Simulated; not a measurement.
# Simulated XPS, UPS and emission spectra of NiSb

Aim: the valence spectrum of NiSb from He I to hard X-rays, and which orbitals make each feature.

Program: an electronic-structure code. Level of theory: DFT, PBE, plane-wave PAW, default files, scalar-relativistic, in the first sound run; inputs show where later runs differ. Results are calculated unless marked as measured.

The database entry behind the starting cell differs from later determinations by our own check (c about 0.3 % short), so it need not match the best structure at ambient conditions.

### Step 1. Starting point

It takes space group P6_3/mmc (No. 194, hexagonal). The conventional cell has a = 3.928 Å, b = 3.928 Å, c = 5.120 Å, α = 90.00°, β = 90.00°, γ = 120.00°. Sb has 6 Ni at 2.60 Å nearest. Nearest to Ni lie 2 Ni at 2.56 Å and 6 Sb at 2.60 Å. Farther neighbours are not listed.

### Step 2. Self-consistent run, DOS and bands

The base run gives the projected DOS, from which the spectra are built. The DOS is taken on a denser mesh than the density.

input.yaml reads:

```yaml
crystal:
  lattice:
    - [3.928, 0.0, 0.0]
    - [-1.964, 3.4017477861, 0.0]
    - [0.0, 0.0, 5.12]
  atoms:
    - { symbol: Sb, position: [0.6666666667, 0.3333333333, 0.75] }
    - { symbol: Sb, position: [0.3333333333, 0.6666666667, 0.25] }
    - { symbol: Ni, position: [0.0, 0.0, 0.5], spin: 1.0 }
    - { symbol: Ni, position: [0.0, 0.0, 0.0], spin: 1.0 }
magnetization:
  spin_polarized: true
kpoints:
  mp_grid: { grid: [12, 12, 8] }
  band_path:
    path:
      - [[0.0, 0.0, 0.0], [0.5, 0.0, 0.0], [0.333333, 0.333333, 0.0], [0.0, 0.0, 0.0], [0.0, 0.0, 0.5], [0.5, 0.0, 0.5], [0.333333, 0.333333, 0.5], [0.0, 0.0, 0.5]]
      - [[0.5, 0.0, 0.5], [0.5, 0.0, 0.0]]
      - [[0.333333, 0.333333, 0.5], [0.333333, 0.333333, 0.0]]
    npoints: 10
scf:
  occupations: { method: fermi_dirac, width: 0.05 }
  n_extra_bands: 12
hamiltonian:
  xc: pbe
  pseudopotentials: { kind: paw }
output:
  forces: true
  stress: true
  dos:
    projected: true
    de: 0.05
    e_range: [-36, 12]
    nscf_kmesh: { grid: [18, 18, 12] }
  fatbands: true
```

Started as:

```sh
$ dft run input.yaml --threads 2 --pin off --max-ram 4096MiB --backend cpu --events-out ev --progress --plain --runs-dir out
```

Numbers of over 12 decimals in the logs are rounded to 6 here.

The program printed:

```text
scf.n_extra_bands = 12 over 33 filled bands (N_el = 66.0): the run solves 45 bands
Engine: dft, aarch64-unknown-linux-gnu
Pseudopotentials: kind: paw
Pseudopotential: Sb, paw, valence charge 15, recommended cutoff 420 eV (normal), Sb.paw
Pseudopotential: Ni, paw, valence charge 18, recommended cutoff 420 eV (normal), Ni.paw
Functional definition: PBE
  parameter kappa = 0.804
  parameter beta = 0.066725
  exchange = pbe_x(kappa = kappa, mu = beta*pi^2/3)
  correlation = pbe_c(beta = beta)
Crystal: 4 atoms, lattice volume = 68.414 Å³
Basis set: ecut = 420 eV, 1385 PW (Γ), exchange–correlation on 54×54×72 points (8 copies of the dense FFT grid, shifted against one another)
Bands: 45, of which v1, the nominal top of the filled ones, is band 33 counted from 1 (32 counted from 0)
Symmetry: 24 space group operations
Space group: P63/mmc (ITA 194), of the structure as read, at distance tolerance 4.1e-5 Å
Magnetic group: BNS 194.263 (UNI 1493), of the structure as read, at distance tolerance 4.1e-5 Å
k-points: 95 of 1152
Non-local potential: Sb, projectors of the file, l = 0: 2, l = 1: 2, l = 2: 2, l = 3: 2
Non-local potential: Ni, projectors of the file, l = 0: 3, l = 1: 2, l = 2: 3, l = 3: 1
PAW form: soft (Blöchl's): semilocal exchange-correlation on the pseudo side does not see the compensation charge
PAW one-centre angular grid: Sb, 590 points (default); XC on 64 Gauss nodes
PAW one-centre angular grid: Ni, 590 points (default); XC on 64 Gauss nodes
Initial density: superposition of atomic densities (chi_scale 0.1, normalization cell)
Starting moments: Σ|m| = 2 μB on 2 of 4 sites
Initial wavefunctions: pseudopotential atomic-orbital guess
Functional: x = pbe(κ = 0.804, μ = 0.219515), c = pbe(β = 0.066725)
iter 1 solved again at ethr=2.40e-3 eV; its pass at ethr=3.10e-3 eV (dr2=1.58e0 eV) is discarded
SCF iter   1: F=—  HF=-24645.794532 eV  |F-HF|=—  |Δ(HF+E_count)|=         —  Δρ=8.05e-2 (↑6.06e-2 ↓8.05e-2)  dr2=1.59e0  dr2_m=2.92e0  M=0.221 μB ∫|m|=0.318 μB  β_m=0.30  ethr=2.40e-3  ⟨swp⟩=2.4  Hψ=45110  notcnv=0
Mixer restart at iter 1: flushing history
preconditioner: auto → Kerker (q_TF=auto, 2.712 Å⁻¹)  [metal: Δε(μ)=0.003 eV  Ē_g=20.152 eV  σ=0.050 eV  W_gap=0.02  n_scr=22 (ndim 8)  ℏωp=31.7 eV  f_vac=0.000  D(μ)=2.27/eV (n_scr^D=20)]
spin=Collinear: Kerker preconditioning applied to the charge; magnetization (m = ρ↑ − ρ↓) channel mixes plain (no charge-response kernel on spin).
SCF iter   2: F=—  HF=-24647.222076 eV  |F-HF|=—  |Δ(HF+E_count)|=    1.43e0  Δρ=7.00e-2 (↑3.92e-2 ↓7.00e-2)  dr2=1.83e0  dr2_m=1.74e0  M=0.124 μB ∫|m|=0.213 μB  β_m=0.63  ethr=2.40e-3  ⟨swp⟩=2.0  Hψ=10758  notcnv=0  defer=10
SCF iter   3: F=—  HF=-24649.938533 eV  |F-HF|=—  |Δ(HF+E_count)|=    2.72e0  Δρ=3.43e-2 (↑3.18e-2 ↓3.43e-2)  dr2=1.23e0  dr2_m=1.78e-3  M=-0.005 μB ∫|m|=0.011 μB  β_m=0.52  ethr=2.40e-3  ⟨swp⟩=3.5  Hψ=18839  notcnv=0  defer=785
SCF iter   4: F=—  HF=-24649.509310 eV  |F-HF|=—  |Δ(HF+E_count)|=   4.29e-1  Δρ=1.28e-2 (↑1.28e-2 ↓7.66e-3)  dr2=4.60e-1  dr2_m=5.36e-3  M=-0.006 μB ∫|m|=0.007 μB  β_m=0.55  ethr=1.87e-3  ⟨swp⟩=2.2  Hψ=17263  notcnv=0  defer=932
SCF iter   5: F=—  HF=-24649.437940 eV  |F-HF|=—  |Δ(HF+E_count)|=   7.14e-2  Δρ=3.68e-3 (↑3.68e-3 ↓2.97e-3)  dr2=4.38e-2  dr2_m=1.30e-3  M=0.003 μB ∫|m|=0.009 μB  β_m=0.78  ethr=6.97e-4  ⟨swp⟩=2.0  Hψ=10360  notcnv=0  defer=935
SCF iter   6: F=—  HF=-24649.435732 eV  |F-HF|=—  |Δ(HF+E_count)|=   2.21e-3  Δρ=6.44e-3 (↑4.24e-3 ↓6.44e-3)  dr2=4.68e-2  dr2_m=8.66e-4  M=-0.004 μB ∫|m|=0.005 μB  β_m=0.78  ethr=6.64e-5  ⟨swp⟩=2.0  Hψ=12364  notcnv=0  defer=934
SCF iter   7: F=—  HF=-24649.438205 eV  |F-HF|=—  |Δ(HF+E_count)|=   2.47e-3  Δρ=6.45e-4 (↑5.39e-4 ↓6.45e-4)  dr2=6.33e-4  dr2_m=1.31e-4  M=-0.001 μB ∫|m|=0.002 μB  β_m=0.89  ethr=6.64e-5  ⟨swp⟩=2.0  Hψ=12262  notcnv=0  defer=930
SCF iter   8: F=—  HF=-24649.438297 eV  |F-HF|=—  |Δ(HF+E_count)|=   9.16e-5  Δρ=3.52e-4 (↑3.52e-4 ↓2.08e-4)  dr2=2.22e-4  dr2_m=5.74e-6  M=-0.000 μB ∫|m|=0.001 μB  β_m=0.94  ethr=9.59e-7  ⟨swp⟩=2.1  Hψ=11767  notcnv=0  defer=930
SCF iter   9: F=—  HF=-24649.438314 eV  |F-HF|=—  |Δ(HF+E_count)|=   1.74e-5  Δρ=1.85e-4 (↑1.43e-4 ↓1.85e-4)  dr2=6.39e-5  dr2_m=3.10e-7  M=-0.000 μB ∫|m|=0.000 μB  β_m=0.95  ethr=3.37e-7  ⟨swp⟩=2.0  Hψ=11320  notcnv=0  defer=930
SCF iter  10: F=—  HF=-24649.438316 eV  |F-HF|=—  |Δ(HF+E_count)|=   2.04e-6  Δρ=3.57e-5 (↑3.20e-5 ↓3.57e-5)  dr2=2.84e-6  dr2_m=4.95e-9  M=-0.000 μB ∫|m|=0.000 μB  β_m=0.98  ethr=9.69e-8  ⟨swp⟩=2.4  Hψ=10572  notcnv=0  defer=930
SCF iter  11: F=—  HF=-24649.438317 eV  |F-HF|=—  |Δ(HF+E_count)|=   3.65e-7  Δρ=5.86e-6 (↑5.86e-6 ↓5.34e-6)  dr2=8.50e-8  dr2_m=1.16e-10  M=-0.000 μB ∫|m|=0.000 μB  β_m=0.99  ethr=4.30e-9  ⟨swp⟩=2.0  Hψ=11254  notcnv=0  defer=930
SCF iter  12: F=-24649.438317 eV  HF=-24649.438317 eV  |F-HF|=2.63e-8  |Δ(HF+E_count)|=   1.16e-8  Δρ=3.85e-6 (↑3.85e-6 ↓3.67e-6)  dr2=2.77e-8  dr2_m=6.64e-12  M=-0.000 μB ∫|m|=0.000 μB  ethr=1.29e-10  ⟨swp⟩=8.8  Hψ=40691  notcnv=0
SCF 1 converged in 12 iterations: F = -24649.438317 eV  dr2 = 2.77e-8
  greatest PAW one-centre occupation: 1.001 electrons in one spin orbital (limit 2), on the Ni atom at site 3 (counted from 0), in its partial waves of l = 1
WARN: the starting moments were not kept: the SCF closed with an absolute magnetisation of 1.8e-6 μB, where they sum to 2 μB in size (2 sites). That is at most 0.1 of that sum. Measured as dr2_m measures the in/out step, that magnetisation stands 2.4e-12 eV from none, at or under the dr2_threshold of 1.0e-7 eV: it is no larger than a step whose dr2_m would equal this threshold. The system may hold no moment; this SCF [...]
NSCF: frozen V_eff on 93 k-points
NSCF: frozen V_eff on 259 k-points
SCF converged after 12 iterations
Magnetization: -0.0000 μB (33.0000 up, 33.0000 down)
Absolute magnetization: 0.0000 μB (∫|ρ↑−ρ↓|, with the PAW one-centre terms)
Spin contamination: 0.0000 ħ² per cell (⟨S²⟩ above its minimum at these occupations)
Per-site moments (μB) at R_I (Å): [(8.222765821163334e-8, 1.074201), (8.222765836416971e-8, 1.074201), (-5.699342936602457e-7, 1.056), (-5.699342934990212e-7, 1.056)]
Free energy (F): -24649.438317 eV
Harris-Foulkes:  -24649.438317 eV  (|F-HF|=2.63e-8)
Internal energy: -24649.423709 eV  (E = F + TS)
E sigma→0 (E₀):  -24649.431013 eV
Entropy (-TS):   -0.014607 eV (-3.652 meV/atom)
Fermi energy:    15.339588 eV
--- Per-component energies (eV) ---
  E_band       = -861.517335
  E_kinetic    = 988.363362
  E_local      = -11074.206124  (includes V_loc(G=0)·N_el)
  E_nonlocal   = 2007.559784
  E_hartree    = 4846.901703
  E_xc         = -448.581581
  E_vxc        = -414.334157  (∫ρ·V_xc dr)
  E_paw        = -12423.052397  (= ΣΔE_a)
  E_vpaw       = -2062.684234  (= ΣTr[D̂ρ^β])
  E_aug_tail   = 0.000955  (compensation charges beyond the density's cutoff)
  E_ewald      = -8546.409412
  E_smearing   = -0.014607  (= −TS)
  E_closure    = -0.000000  (closes the sum)
  Σ components = -24649.438317   (vs F -24649.438317, Δ=0.00e0)
--- Forces (eV/Å), atoms counted from 1 ---
  atom   1  Sb     0.00000000     0.00000000     0.00000000
  atom   2  Sb    -0.00000000    -0.00000000    -0.00000000
  atom   3  Ni     0.00000000    -0.00000000     0.00000000
  atom   4  Ni     0.00000000    -0.00000000    -0.00000000
  max |Σ_I F_I| component: 4.63e-18 eV/Å
--- Stress (GPa, compression-positive) ---
        4.028820      -0.000000       0.000000
       -0.000000       4.028820       0.000000
        0.000000       0.000000       3.383139
  P = ⅓ Tr σ = 3.8136 GPa (38.136 kbar)
--- Band table (eV; the first three rows and the last of 190) ---
  k-point 0 ↑: bands = [... 29 lower, 13.9907, 15.3040, 15.8921, 15.8921, 17.8200, 17.8200, 18.4606, 19.3600, ... 8 higher]
  k-point 1 ↑: bands = [... 29 lower, 13.8819, 15.2221, 16.0782, 16.0782, 17.8124, 17.8124, 18.6184, 18.8760, ... 8 higher]
  k-point 2 ↑: bands = [... 29 lower, 13.6637, 15.0545, 16.5079, 16.5079, 17.7746, 17.7746, 17.8421, 19.0638, ... 8 higher]
  k-point 94 ↓: bands = [... 29 lower, 13.3111, 13.9130, 13.9130, 14.0364, 14.0364, 19.5952, 19.5952, 22.6977, ... 8 higher]
```

Elapsed: 66 s, on 2 threads of Arm Neoverse V1, shared host; peak memory 0.86 GiB; 2.2 min of CPU time.

In the SCF lines HF is the Harris–Foulkes energy and dr2 the Hartree energy of the density residual, in eV; the loop may stop once dr2 is under the threshold and the program's other checks hold. Hψ counts applications of the Hamiltonian.

This step gave:

- free energy: -24649.4383 eV
- energy at zero smearing: -24649.4310 eV
- smearing term TS: 0.01461 eV
- Fermi energy: 15.34 eV
- symmetry operations: 24
- pressure: 3.814 GPa
- zero of energy: Fermi level
- share of occupied states in no projected shell: 0.0095 of the occupied states in the window
- DOS at the Fermi level: 1.926 states/eV/cell

Electronic bands along the path, in eV, zero at the Fermi level; # counts the bands kept:

```
    point  up #13  up #14  up #15  up #16  down #13  down #14  down #15  down #16
        Γ   -0.02    0.57    0.57    2.50     -0.02      0.57      0.57      2.50
  halfway   -1.33   -0.99   -0.33    0.85     -1.33     -0.99     -0.33      0.85
        M   -1.60   -1.40   -1.32   -0.35     -1.60     -1.40     -1.32     -0.35
  halfway   -1.51   -1.39   -1.33    0.13     -1.51     -1.39     -1.33      0.13
        K   -1.36   -1.36   -0.61   -0.61     -1.36     -1.36     -0.61     -0.61
  halfway   -1.33   -1.26   -0.40    1.81     -1.33     -1.26     -0.40      1.81
        Γ   -0.02    0.57    0.57    2.50     -0.02      0.57      0.57      2.50
  halfway   -0.27    1.18    1.18    2.45     -0.27      1.18      1.18      2.45
        A    0.25    0.25    2.08    2.08      0.25      0.25      2.08      2.08
  halfway   -0.71   -0.71    0.93    0.93     -0.71     -0.71      0.93      0.93
        L   -1.82   -1.82    0.19    0.19     -1.82     -1.82      0.19      0.19
  halfway   -1.66   -1.66   -0.80   -0.80     -1.66     -1.66     -0.80     -0.80
        H   -1.41   -1.41   -1.29   -1.29     -1.41     -1.41     -1.29     -1.29
  halfway   -0.76   -0.76   -0.36   -0.36     -0.76     -0.76     -0.36     -0.36
        A    0.25    0.25    2.08    2.08      0.25      0.25      2.08      2.08
jump to L   -1.82   -1.82    0.19    0.19     -1.82     -1.82      0.19      0.19
  halfway   -1.65   -1.51   -0.97    0.37     -1.65     -1.51     -0.97      0.37
        M   -1.60   -1.40   -1.32   -0.35     -1.60     -1.40     -1.32     -0.35
jump to H   -1.41   -1.41   -1.29   -1.29     -1.41     -1.41     -1.29     -1.29
  halfway   -1.41   -1.41   -1.06   -1.06     -1.41     -1.41     -1.06     -1.06
        K   -1.36   -1.36   -0.61   -0.61     -1.36     -1.36     -0.61     -0.61
```

Of the projections kept (Sb s, Sb p, Ni s, Ni d, not projected), the largest for each band there; the rest of the weight can lie on other orbitals:

```
point     up #13     up #14     up #15     up #16   down #13   down #14   down #15   down #16
    Γ  Ni d 0.87  Sb p 0.84  Sb p 0.84  Sb p 0.67  Ni d 0.87  Sb p 0.84  Sb p 0.84  Sb p 0.67
    M  Ni d 0.89  Ni d 0.99  Ni d 1.00  Ni d 0.70  Ni d 0.89  Ni d 0.99  Ni d 1.00  Ni d 0.70
    K  Ni d 1.00  Ni d 1.00  Ni d 0.51  Ni d 0.51  Ni d 1.00  Ni d 1.00  Ni d 0.51  Ni d 0.51
    Γ  Ni d 0.87  Sb p 0.84  Sb p 0.84  Sb p 0.67  Ni d 0.87  Sb p 0.84  Sb p 0.84  Sb p 0.67
    A  Sb p 0.48  Sb p 0.48  Sb p 0.72  Sb p 0.72  Sb p 0.48  Sb p 0.48  Sb p 0.72  Sb p 0.72
    L  Ni d 0.93  Ni d 0.93  Sb p 0.56  Sb p 0.56  Ni d 0.93  Ni d 0.93  Sb p 0.56  Sb p 0.56
```

The DOS has structure finer than the step of the table below, so its rows give means over 2 eV, whole bins alone (the curve runs from -30.8 to 9.62 eV). Peaks (eV: height): total -29.3: 118, -2.0: 16.7; Ni 3d -2.8: 7.28, -2.0: 15.9, -1.4: 10.1; Sb 5p -5.4: 1.41, -3.5: 2.04, -3.0: 2.26, 2.6: 1.12; Sb 5s -9.6: 2.39; Ni 4s -6.2: 0.313, -3.5: 0.244, -2.0: 0.188, 5.2: 0.747.

* holds the states left over by the projection beside any projected weight of its own. The DOS by E, zero at the Fermi level; means over each step; values in states/eV/cell:

```
E (eV)    total    Ni 3d    Sb 5p   Sb 5s    Ni 4s   Ni 4p*    Sb 4d
   -16        0        0        0       0        0        0        0
   -14  0.00137        0   1.4e-5  7.0e-4   6.5e-4        0        0
   -12    0.507  0.00290   0.0622   0.296    0.144  0.00137   1.2e-4
   -10     1.35   0.0693    0.140    1.03    0.110  0.00876   6.7e-4
    -8    0.137   0.0103  0.00553   0.116  0.00296  0.00183        0
    -6     1.22    0.165    0.791  0.0840    0.167   0.0115   9.6e-4
    -4     3.04     1.50     1.27  0.0824    0.132   0.0463  0.00243
    -2     7.51     6.47    0.755  0.0547   0.0836    0.148  0.00388
     0     2.12     1.13    0.734   0.143   0.0421   0.0735   8.7e-4
     2     1.65    0.383    0.974  0.0854   0.0893    0.115   6.8e-4
     4     1.46    0.125    0.559  0.0283    0.355    0.394   7.1e-4
     6     1.85   0.0498    0.322  0.0404    0.417     1.02   5.7e-4
     8     2.21   0.0313    0.150  0.0177    0.130     1.88   1.8e-4
```

Simulated valence spectra by photon energy, shown to 13 eV, since a deeper line would dwarf them at some energies; the 100 % can be that line's tail at the edge; this run's widths, added to any smearing of the DOS itself: Gaussian 0.1 eV, Lorentzian 0.05 eV plus 0.08 an eV of depth. The intensity by binding energy, zero at the Fermi level; values in % of the maximum within 13 eV:

```
binding energy (eV)  21.2 eV  40.8 eV  100 eV  1486.7 eV  5414.7 eV
               -1.0    0.946    0.692   0.707       1.34       2.36
               -0.5     1.51     1.10    1.11       1.85       3.20
                0.0     13.1     7.67    7.39       11.2       25.7
                0.5     26.4     16.8    16.3       22.1       43.5
                1.0     36.5     28.6    28.2       33.0       47.4
                1.5     68.7     66.2    66.1       67.9       60.6
                2.0     96.9     96.7    96.7       96.8       73.4
                2.5     61.0     46.9    46.1       53.2       71.4
                3.0     64.7     42.6    41.3       52.4       89.2
                3.5     48.0     26.5    25.3       36.7       78.6
                4.0     32.9     15.0    14.0       24.0       63.0
                4.5     23.2     8.16    7.33       16.5       54.6
                5.0     19.2     5.42    4.66       13.4       50.2
                5.5     19.8     4.42    3.56       13.3       54.6
                6.0     16.2     3.19    2.46       11.2       48.2
                6.5     8.17     1.65    1.31       6.36       26.7
                7.0     2.83    0.764   0.694       3.26       12.5
                7.5     1.59    0.542   0.534       2.80       11.1
                8.0     1.25    0.509   0.519       3.26       14.8
                8.5     1.42    0.699   0.707       5.30       28.9
                9.0     2.16     1.13    1.11       8.98       53.7
                9.5     3.06     1.54    1.48       12.9       79.9
               10.0     2.95     1.28    1.21       12.2       76.2
               10.5     2.59    0.955   0.888       10.5       64.5
               11.0     1.82    0.709   0.662       8.57       50.9
               11.5        -    0.531   0.513       6.96       39.4
               12.0        -    0.396   0.410       5.65       30.1
               12.5        -    0.284   0.329       4.46       21.5
```

Maxima picked by a test of local sharpness, so broad peaks and shoulders can be missing; peaks within 0.45 eV of a curve's cut are left out. Valence peaks, by row:

```
photon energy (eV)  binding energy (eV)  height (% of the maximum within 13 eV)  main shell  its share (%)
              21.2                  5.4                                   20.06       Sb 5p          83.18
              21.2                 3.45                                   48.29       Sb 5p          50.11
              21.2                 2.75                                   78.55       Ni 3d          64.75
              21.2                    2                                     100       Ni 3d          93.57
              21.2                  1.4                                   72.73       Ni 3d          90.19
              21.2                 0.25                                   28.08       Ni 3d          54.75
              40.8                 2.75                                   55.97       Ni 3d          96.63
              40.8                    2                                     100       Ni 3d          99.51
              40.8                  1.4                                    70.3       Ni 3d          99.23
              40.8                 0.25                                   17.27       Ni 3d          94.69
               100                29.25                                    19.4       Sb 4d          99.83
               100                 2.75                                   54.71       Ni 3d          99.16
               100                    2                                     100       Ni 3d           99.8
               100                  1.4                                   70.16       Ni 3d          99.71
               100                 0.25                                   16.68       Ni 3d          98.36
              1487                29.25                                   320.4       Sb 4d          99.98
              1487                 9.65                                   13.27       Sb 5s          73.96
              1487                 3.45                                    37.1       Ni 3d          65.46
              1487                 2.75                                   65.85       Ni 3d          78.58
              1487                    2                                     100       Ni 3d           95.2
              1487                  1.4                                    71.9       Ni 3d          92.82
              1487                 0.25                                   23.44       Ni 3d          66.74
              5415                29.25                                     535       Sb 4d          99.95
              5415                 9.65                                   82.77       Sb 5s          88.23
              5415                 5.45                                   54.79       Sb 5p          67.43
              5415                  3.5                                   79.07       Sb 5p          68.58
              5415                  2.8                                     100       Sb 5p          60.86
              5415                    2                                   75.34       Ni 3d          71.11
              5415                  1.4                                   63.46       Ni 3d          59.18
              5415                 0.25                                    50.1       Sb 5p          55.13
```

(Part 1 of 5 ends here.)

[Logs are printed without paths, hosts, clocks, repeated set-up lines and the standing remarks that a program may print on its own settings, such as how far it seeks lower states.]

[Hosts, paths, dates, database ids (printed as entryN), source tags and the programs' standing remarks are cut or masked in the printed files.]

[Maps of the electrostatic potential energy from the program leave out the sawtooth potential of an applied field or a dipole correction, so their vacuum need not be flat; work functions include it.]

[Peak lists hold at most the 14 tallest peaks of each spectrum; further lines can be left out.]
